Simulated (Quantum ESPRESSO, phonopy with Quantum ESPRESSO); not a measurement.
# KNa (Pm-3m): linear response and finite displacements, part 2 of 4

Do displaced supercells give the phonons of KNa (Pm-3m) that linear response gives?

Quantum ESPRESSO 7.5; DFT LDA, scalar-relativistic, plane waves, PseudoDojo norm-conserving pseudopotentials.

So far. Step 2 (A first look): No gap opens on this mesh, so smearing is kept; the start stands at -0.51 GPa. Step 5 (Self-consistent run for the response): The cell stands at -0.03 GPa, close enough for phonons. The relaxed cell has a = 4.539 Å (conventional setting).

The structure was built from a prototype and need not be the compound's stable phase.

## Step 6: Phonons on a q mesh

Linear response treats each wavevector in the unit cell, with no supercell; the 2×2×2 mesh fixes the range of the force constants to be had.

Contents of ph.in:

```
phonons
&inputph
   prefix = 'x'
   outdir = './tmp'
   fildyn = 'x.dyn'
   tr2_ph = 1.0d-18
   alpha_mix(1) = 0.4
   nmix_ph = 8
   ldisp = .true.
   nq1 = 2
   nq2 = 2
   nq3 = 2
/
```

The run is started by

```console
OMP_NUM_THREADS=1 mpirun -n 4 ph.x -nk 4 -in ph.in > ph.out
```

Output:

```text
[banners, grids, parts of the stress and lines that vanish by symmetry left out]
[banner, memory and clock lines left out]
Program PHONON v.7.5

     ./tmp/x.save/

     IMPORTANT: XC functional enforced from input :
     Exchange-correlation= PW
                           (   1   4   0   0   0   0   0)
     Any further DFT definition will be discarded
     Please, verify this is what you really want

     G-vector sticks info

     Reading collected, re-writing distributed wavefunctions in ./tmp/

     Dynamical matrices for ( 2, 2, 2)  uniform grid of q-points
     (   4 q-points):
       N         xq(1)         xq(2)         xq(3)
       1   0.000000000   0.000000000   0.000000000
       2   0.000000000   0.000000000  -0.500000000
       3   0.000000000  -0.500000000  -0.500000000
       4  -0.500000000  -0.500000000  -0.500000000

     Number and degeneracy of irreps per q-point
       N         xq(1)         xq(2)         xq(3)   N irreps
       1   0.000000000   0.000000000   0.000000000       2
        3   3
       2   0.000000000   0.000000000  -0.500000000       4
        1   2   1   2
       3   0.000000000  -0.500000000  -0.500000000       4
        1   1   2   2
       4  -0.500000000  -0.500000000  -0.500000000       2
        3   3

     Calculation of q =    0.0000000   0.0000000   0.0000000

     phonons

     bravais-lattice index     =            1
     lattice parameter (alat)  =       8.5767  a.u.
     unit-cell volume          =     630.8905 (a.u.)^3
     number of atoms/cell      =            2
     number of atomic types    =            2
     kinetic-energy cut-off    =      76.0000  Ry
     charge density cut-off    =     304.0000  Ry
     convergence threshold     =      1.0E-18
     beta                      =       0.4000
     number of iterations used =            8
     Exchange-correlation= PW
                           (   1   4   0   0   0   0   0)

     celldm(1)=    8.57666  celldm(2)=    0.00000  celldm(3)=    0.00000
     celldm(4)=    0.00000  celldm(5)=    0.00000  celldm(6)=    0.00000

     crystal axes: (cart. coord. in units of alat)
               a(1) = (  1.0000  0.0000  0.0000 )
               a(2) = (  0.0000  1.0000  0.0000 )
               a(3) = (  0.0000  0.0000  1.0000 )

     reciprocal axes: (cart. coord. in units 2 pi/alat)
               b(1) = (  1.0000  0.0000  0.0000 )
               b(2) = (  0.0000  1.0000  0.0000 )
               b(3) = (  0.0000  0.0000  1.0000 )

     Atoms inside the unit cell:

     Cartesian axes

     site n.  atom      mass           positions (alat units)
        1  K      39.0983   tau(    1) = (    0.00000    0.00000    0.00000  )
        2  Na     22.9898   tau(    2) = (    0.50000    0.50000    0.50000  )

     Computing dynamical matrix for
                    q = (   0.0000000   0.0000000   0.0000000 )

     49 Sym.Ops. (with q -> -q+G )

     G cutoff =  566.4347  (  56619 G-vectors)     FFT grid: ( 48, 48, 48)

     number of k points=    35  Marzari-Vanderbilt smearing, width (Ry)=  0.0200

     PseudoPot. # 1 for K  read from file:
     ./pseudo/K.upf
     Pseudo is Norm-conserving + core correction, Zval =  9.0
     Using radial grid of 2170 points,  6 beta functions with:
                l(1) =   0
                l(2) =   0
                l(3) =   1
                l(4) =   1
                l(5) =   2
                l(6) =   2

     PseudoPot. # 2 for Na read from file:
     ./pseudo/Na.upf
     Pseudo is Norm-conserving, Zval =  9.0
     Using radial grid of 1968 points,  4 beta functions with:
                l(1) =   0
                l(2) =   0
                l(3) =   1
                l(4) =   1

     Mode symmetry, O_h (m-3m)  point group:

     Atomic displacements:
     There are    2 irreducible representations

     Representation     1      3 modes -  To be done

     Representation     2      3 modes -  To be done

     Alpha used in Ewald sum =   2.8000

     Representation #   1 modes #   1   2   3

     Self-consistent Calculation
      iter #   1   av.it.:   6.0
      thresh= 1.000E-02 alpha_mix =  0.400 |ddv_scf|^2 =  5.690E-07
      iter #   2   av.it.:  10.7
      thresh= 7.543E-05 alpha_mix =  0.400 |ddv_scf|^2 =  8.328E-08
      iter #   3   av.it.:  11.0
      thresh= 2.886E-05 alpha_mix =  0.400 |ddv_scf|^2 =  1.280E-09
      iter #   4   av.it.:  11.9
      thresh= 3.578E-06 alpha_mix =  0.400 |ddv_scf|^2 =  6.711E-11
      iter #   5   av.it.:  12.0
      thresh= 8.192E-07 alpha_mix =  0.400 |ddv_scf|^2 =  7.766E-13
      iter #   6   av.it.:  11.1
      thresh= 8.812E-08 alpha_mix =  0.400 |ddv_scf|^2 =  1.306E-13
      iter #   7   av.it.:  11.9
      thresh= 3.614E-08 alpha_mix =  0.400 |ddv_scf|^2 =  5.877E-16
      iter #   8   av.it.:  12.3
      thresh= 2.424E-09 alpha_mix =  0.400 |ddv_scf|^2 =  2.776E-18
      iter #   9   av.it.:  12.1
      thresh= 1.666E-10 alpha_mix =  0.400 |ddv_scf|^2 =  2.688E-19

     End of self-consistent calculation

     Convergence has been achieved

     Representation #   2 modes #   4   5   6

     Self-consistent Calculation
      iter #   1   av.it.:   5.1
      thresh= 1.000E-02 alpha_mix =  0.400 |ddv_scf|^2 =  3.774E-07
      iter #   2   av.it.:  10.5
      thresh= 6.144E-05 alpha_mix =  0.400 |ddv_scf|^2 =  1.191E-08
      iter #   3   av.it.:  10.5
      thresh= 1.091E-05 alpha_mix =  0.400 |ddv_scf|^2 =  4.509E-10
      iter #   4   av.it.:  11.9
      thresh= 2.123E-06 alpha_mix =  0.400 |ddv_scf|^2 =  4.208E-12
      iter #   5   av.it.:  11.5
      thresh= 2.051E-07 alpha_mix =  0.400 |ddv_scf|^2 =  2.333E-13
[...]
End of self-consistent calculation

     Convergence has been achieved

     Number of q in the star =    1
     List of q in the star:
          1   0.000000000   0.000000000   0.000000000

     Diagonalizing the dynamical matrix

     q = (    0.000000000   0.000000000   0.000000000 )

 **************************************************************************
     freq (    1) =       0.606717 [THz] =      20.237901 [cm-1]
     freq (    2) =       0.606717 [THz] =      20.237901 [cm-1]
     freq (    3) =       0.606717 [THz] =      20.237901 [cm-1]
     freq (    4) =       3.248902 [THz] =     108.371694 [cm-1]
     freq (    5) =       3.248902 [THz] =     108.371694 [cm-1]
     freq (    6) =       3.248902 [THz] =     108.371694 [cm-1]
 **************************************************************************

     Mode symmetry, O_h (m-3m)  point group:

     freq (   1-   3) =         20.2  [cm-1]   --> T_1u G_15  G_4- I
     freq (   4-   6) =        108.4  [cm-1]   --> T_1u G_15  G_4- I

     Calculation of q =    0.0000000   0.0000000  -0.5000000
     [... set-up and bands at k+q left out ...]

     Mode symmetry, D_4h(4/mmm) point group:

     Atomic displacements:
     There are    4 irreducible representations

     Representation     1      1 modes -  To be done

     Representation     2      2 modes -  To be done

     Representation     3      1 modes -  To be done

     Representation     4      2 modes -  To be done

     Message from routine init_vloc:
     Interpolation table for Vloc re-allocated

     Alpha used in Ewald sum =   2.8000

     Representation #   1 mode #   1

     Self-consistent Calculation

[...]
End of self-consistent calculation

     Convergence has been achieved

     Representation #   2 modes #   2   3

     Self-consistent Calculation

[...]
End of self-consistent calculation

     Convergence has been achieved

     Representation #   3 mode #   4

     Self-consistent Calculation

[...]
End of self-consistent calculation

     Convergence has been achieved

     Representation #   4 modes #   5   6

     Self-consistent Calculation

[...]
End of self-consistent calculation

     Convergence has been achieved

     Number of q in the star =    3
     List of q in the star:
          1   0.000000000   0.000000000  -0.500000000
          2   0.000000000  -0.500000000   0.000000000
          3  -0.500000000   0.000000000   0.000000000

     Diagonalizing the dynamical matrix

     q = (    0.000000000   0.000000000  -0.500000000 )

 **************************************************************************
     freq (    1) =       1.815570 [THz] =      60.560901 [cm-1]
     freq (    2) =       1.815570 [THz] =      60.560901 [cm-1]
     freq (    3) =       2.374481 [THz] =      79.204146 [cm-1]
     freq (    4) =       2.428080 [THz] =      80.992042 [cm-1]
     freq (    5) =       2.722087 [THz] =      90.799050 [cm-1]
     freq (    6) =       2.722087 [THz] =      90.799050 [cm-1]
 **************************************************************************

     Mode symmetry, D_4h(4/mmm) point group:

     freq (   1-   2) =         60.6  [cm-1]   --> E_u  X_5' M_5'
     freq (   3-   3) =         79.2  [cm-1]   --> A_1g X_1  M_1
     freq (   4-   4) =         81.0  [cm-1]   --> A_2u X_4' M_4'
     freq (   5-   6) =         90.8  [cm-1]   --> E_g  X_5  M_5

     Calculation of q =    0.0000000  -0.5000000  -0.5000000
     [... set-up and bands at k+q left out ...]

     Mode symmetry, D_4h(4/mmm) point group:

     Atomic displacements:
     There are    4 irreducible representations

     Representation     1      1 modes -  To be done

     Representation     2      1 modes -  To be done

     Representation     3      2 modes -  To be done

     Representation     4      2 modes -  To be done

     Alpha used in Ewald sum =   2.8000

     Representation #   1 mode #   1

     Self-consistent Calculation

[...]
End of self-consistent calculation

     Convergence has been achieved

     Representation #   2 mode #   2

     Self-consistent Calculation

[...]
End of self-consistent calculation

     Convergence has been achieved

     Representation #   3 modes #   3   4

     Self-consistent Calculation

[...]
End of self-consistent calculation

     Convergence has been achieved

     Representation #   4 modes #   5   6

     Self-consistent Calculation

[...]
End of self-consistent calculation

     Convergence has been achieved

     Number of q in the star =    3
     List of q in the star:
          1   0.000000000  -0.500000000  -0.500000000
          2  -0.500000000  -0.500000000   0.000000000
          3  -0.500000000   0.000000000  -0.500000000

     Diagonalizing the dynamical matrix

     q = (    0.000000000  -0.500000000  -0.500000000 )

 **************************************************************************
     freq (    1) =       0.846549 [THz] =      28.237820 [cm-1]
     freq (    2) =       0.846549 [THz] =      28.237820 [cm-1]
     freq (    3) =       1.679008 [THz] =      56.005692 [cm-1]
     freq (    4) =       2.812338 [THz] =      93.809495 [cm-1]
     freq (    5) =       3.321634 [THz] =     110.797771 [cm-1]
     freq (    6) =       3.321634 [THz] =     110.797771 [cm-1]
 **************************************************************************

     Mode symmetry, D_4h(4/mmm) point group:

     freq (   1-   2) =         28.2  [cm-1]   --> E_u  X_5' M_5'
     freq (   3-   3) =         56.0  [cm-1]   --> A_2u X_4' M_4'
     freq (   4-   4) =         93.8  [cm-1]   --> B_1u X_2' M_2'
     freq (   5-   6) =        110.8  [cm-1]   --> E_u  X_5' M_5'

     Calculation of q =   -0.5000000  -0.5000000  -0.5000000
     [... set-up and bands at k+q left out ...]

     Mode symmetry, O_h (m-3m)  point group:

     Atomic displacements:
     There are    2 irreducible representations

     Representation     1      3 modes -  To be done

     Representation     2      3 modes -  To be done

     Alpha used in Ewald sum =   2.8000

     Representation #   1 modes #   1   2   3

     Self-consistent Calculation

[...]
End of self-consistent calculation

     Convergence has been achieved

     Representation #   2 modes #   4   5   6

     Self-consistent Calculation

[...]
iter #   3   av.it.:  10.0
      thresh= 7.523E-06 alpha_mix =  0.400 |ddv_scf|^2 =  3.795E-10

      iter #   4   av.it.:  11.3
      thresh= 1.948E-06 alpha_mix =  0.400 |ddv_scf|^2 =  6.746E-12

      iter #   5   av.it.:  10.9
      thresh= 2.597E-07 alpha_mix =  0.400 |ddv_scf|^2 =  4.932E-14

      iter #   6   av.it.:  11.2
      thresh= 2.221E-08 alpha_mix =  0.400 |ddv_scf|^2 =  5.224E-15

      iter #   7   av.it.:  11.4
      thresh= 7.228E-09 alpha_mix =  0.400 |ddv_scf|^2 =  7.395E-18

      iter #   8   av.it.:  11.3
      thresh= 2.719E-10 alpha_mix =  0.400 |ddv_scf|^2 =  1.631E-18

      iter #   9   av.it.:  11.8
      thresh= 1.277E-10 alpha_mix =  0.400 |ddv_scf|^2 =  9.823E-21

     End of self-consistent calculation

     Convergence has been achieved

     Number of q in the star =    1
     List of q in the star:
          1  -0.500000000  -0.500000000  -0.500000000

     Diagonalizing the dynamical matrix

     q = (   -0.500000000  -0.500000000  -0.500000000 )

 **************************************************************************
     freq (    1) =       2.480829 [THz] =      82.751553 [cm-1]
     freq (    2) =       2.480829 [THz] =      82.751553 [cm-1]
     freq (    3) =       2.480829 [THz] =      82.751553 [cm-1]
     freq (    4) =       2.575503 [THz] =      85.909537 [cm-1]
     freq (    5) =       2.575503 [THz] =      85.909537 [cm-1]
     freq (    6) =       2.575503 [THz] =      85.909537 [cm-1]
 **************************************************************************

     Mode symmetry, O_h (m-3m)  point group:

     freq (   1-   3) =         82.8  [cm-1]   --> T_2g G_25' G_5+
     freq (   4-   6) =         85.9  [cm-1]   --> T_1u G_15  G_4-


[key lines of the parts left out:]
the Fermi energy is     2.2427 ev
```

Wall time 13 min (4 MPI ranks of Arm Neoverse V2, shared host).

Read from the output:

| Property | Result |
| --- | --- |
| largest acoustic frequency at the zone centre before the sum rule | 20.24 cm⁻¹ |
| highest optical zone-centre mode (no LO-TO term) | 108.4 cm⁻¹ |
| lowest optical zone-centre mode | 108.4 cm⁻¹ |
| lowest mode on the q mesh (acoustic ones at the zone centre apart) | 28.24 cm⁻¹ |

Frequencies (cm⁻¹) at each irreducible wavevector; negative means imaginary. Frequencies by wavevector:

```csv
q (fractions),star,mode 1,mode 2,mode 3,mode 4,mode 5,mode 6
0 0 0,1,20.24,20.24,20.24,108.4,108.4,108.4
0 0 -0.5,3,60.56,60.56,79.2,80.99,90.8,90.8
0 -0.5 -0.5,3,28.24,28.24,56.01,93.81,110.8,110.8
-0.5 -0.5 -0.5,1,82.75,82.75,82.75,85.91,85.91,85.91
```

The acoustic modes at Γ come out as far as 20.2 cm⁻¹ from zero, where they should vanish, a sizeable error of basis and grid.

## Step 7: Force constants in real space

The dynamical matrices of the mesh are Fourier-transformed to force constants in real space.

Contents of q2r.in:

```
&input
   fildyn = 'x.dyn'
   zasr = 'simple'
   flfrc = 'x.fc'
/
```

The run is started by

```console
q2r.x < q2r.in > q2r.out
```

Output:

```text
[banners, grids, parts of the stress and lines that vanish by symmetry left out]
[banner, memory and clock lines left out]
Program Q2R v.7.5

  reading grid info from file x.dyn0

  reading force constants from file x.dyn1
  Dielectric Tensor not found
  nqs=            1
 q=   0.00000000  0.00000000  0.00000000
  reading force constants from file x.dyn2
  nqs=            3
 q=   0.00000000  0.00000000 -0.50000000
[...]
reading force constants from file x.dyn3
  nqs=            3
[...]
q=  -0.50000000  0.00000000 -0.50000000
  reading force constants from file x.dyn4
  nqs=            1
 q=  -0.50000000 -0.50000000 -0.50000000

      q-space grid ok, #points =    8

      fft-check success (sum of imaginary terms < 10^-12)
```

It took 0.48 s on 1 thread.

## Step 8: Dispersion

From the force constants any wavevector is cheap; points of the mesh come back as solved, but for the sum rule and, in polar crystals, the LO-TO term at Γ; the rest is interpolation.

Contents of matdyn.in:

```
&input
   asr = 'simple'
   flfrc = 'x.fc'
   flfrq = 'x.freq'
   flvec = 'x.modes'
   q_in_band_form = .true.
   q_in_cryst_coord = .true.
/
8
  0.0000000   0.0000000   0.0000000  12  ! GAMMA
  0.0000000   0.5000000   0.0000000  12  ! X
  0.5000000   0.5000000   0.0000000  12  ! M
  0.0000000   0.0000000   0.0000000  12  ! GAMMA
  0.5000000   0.5000000   0.5000000  12  ! R
  0.0000000   0.5000000   0.0000000   1  ! X
  0.5000000   0.5000000   0.5000000  12  ! R
  0.5000000   0.5000000   0.0000000   1  ! M
```

The run is started by

```console
matdyn.x -in matdyn.in > matdyn.out
```

Output:

```text
[banner, memory and clock lines left out]
Program MATDYN v.7.5

 mass for atomic type   1 not given; uses mass from file x.fc
 mass for atomic type   2 not given; uses mass from file x.fc
     Message from routine matdyn:
     Z* not found in file x.fc, TO-LO splitting at q=0 will be absent!
     Message from routine matdyn:
     Z* not found in file x.fc, TO-LO splitting at q=0 will be absent!

Note: The following floating-point exceptions are signalling: IEEE_UNDERFLOW_FLAG
```

Wall time 0.47 s (1 thread).

Numbers from this step:

```yaml
lowest_frequency_on_the_path: 0 cm⁻¹
mean_frequency: 74.7 cm⁻¹
debye_temperature_second_moment: 147 K
logarithmic_mean_frequency: 69.1 cm⁻¹
```

Matdyn.x, sum rule simple. The phonon branches at the labelled points (cm⁻¹):

```csv
point,branch 1,branch 2,branch 3,branch 4,branch 5,branch 6
Γ,0,0,0,105,105,105
halfway,37,37,44,97,97,97
X,60,60,72,81,84,84
halfway,33,48,58,86,96,102
M,12,12,56,87,108,108
halfway,11,47,72,78,93,106
Γ,0,0,0,105,105,105
halfway,42,42,59,89,98,98
R,75,75,75,86,86,86
halfway,34,51,72,80,96,103
X,60,60,72,81,84,84
jump to R,75,75,75,86,86,86
halfway,46,46,72,82,102,102
M,12,12,56,87,108,108
```

The phonon branches as a text plot (rows in cm⁻¹):

```
    106 |**         *****************                         ***
    102 |  *       ***    *    **  * ***          *****     **
     97 |   **               ***    *   ******   ****
     93 |    *   ***       *  *      *    **    *    ***   *
     88 |     *     *********           *   ****        * *    **
     84 |      *****        **        **        **    ****** **
     79 |       **                                **** * * **
     75 |        *                            **** **   * * **
     70 |      **                           ***      * * *
     65 |         *         **        **   *    *     *    *  *
     61 |     ******                    *   **   *     ***
     56 |          *********              *      **   * *      **
     52 |    **  *         ** *      *   * *       ***      *
     47 |         *                       *       *    *     *
     43 |   **      *     *  * *        *
     38 |   *      *                               *
     34 |            *        *     *  *            ***       *
     29 |  *        *    *      *     *
     25 |  *         *         *
     20 |             * *          * *                         *
     16 | *           **        **  *                           *
     11 | *            *******
      7 |*                    ** * *
      2 |                       ***
         Γ      X      M          Γ            R        X|R     M
```

Lowest modes at the softest wavevector of the mesh; phase exp(i q.(R + tau)). Modes at q = (0.000, 0.500, 0.500), with each element's share of the kinetic energy:

```csv
mode,frequency (cm⁻¹),K %,Na %
1,28.2,48,52
2,28.2,48,52
3,56.0,100,0
4,93.8,0,100
5,110.8,52,48
6,110.8,52,48
```

Displacements in mode 1 (28.2 cm⁻¹), the largest set to 1, in the home cell:
```
K1   0.00 -0.73  0.00
Na2  0.00  0.00 -1.00
```

Displacements in mode 5 (110.8 cm⁻¹), the largest set to 1, in the home cell:
```
K1   0.00  0.81  0.00
Na2  0.00  0.00 -1.00
```

Force constants by pair (phonopy on the run's constants); pairs near half the supercell's span include their periodic images. Pair force constants, by row:

```csv
atom,neighbour,distance (Å),third of the trace (eV/Å²),along the pair's line (eV/Å²)
K1,itself,0,0.7599,–
K1,Na,3.931,-0.0762,-0.2342
K1,K,4.539,-0.0737,-0.2312
K1,K,6.419,0.0251,0.0346
Na2,itself,0,0.6143,–
Na2,K,3.931,-0.0762,-0.2342
Na2,Na,4.539,0.0089,0.0725
Na2,Na,6.419,-0.0067,-0.0107
```

Harmonic mean-square displacement, third of the trace. Mean-square displacements:

```csv
T (K),K1 U_eq (Å²),Na2 U_eq (Å²)
0,0.0076,0.01067
100,0.02524,0.03089
300,0.07303,0.0881
600,0.1455,0.1753
```

Mode patterns, pair constants, displacements and means over the zone were worked out by phonopy from the force constants of q2r.x.

All branches are real along the path.

(Part 2 of 4 ends here.)

[Host names and launcher messages were left out of these logs when they were recorded.]

[Logs are printed without paths, hosts, clocks, repeated set-up lines and the standing remarks that a program may print on its own settings, such as how far it seeks lower states.]

[Hosts, paths, dates, database ids (printed as entryN), source tags and the programs' standing remarks are cut or masked in the printed files.]
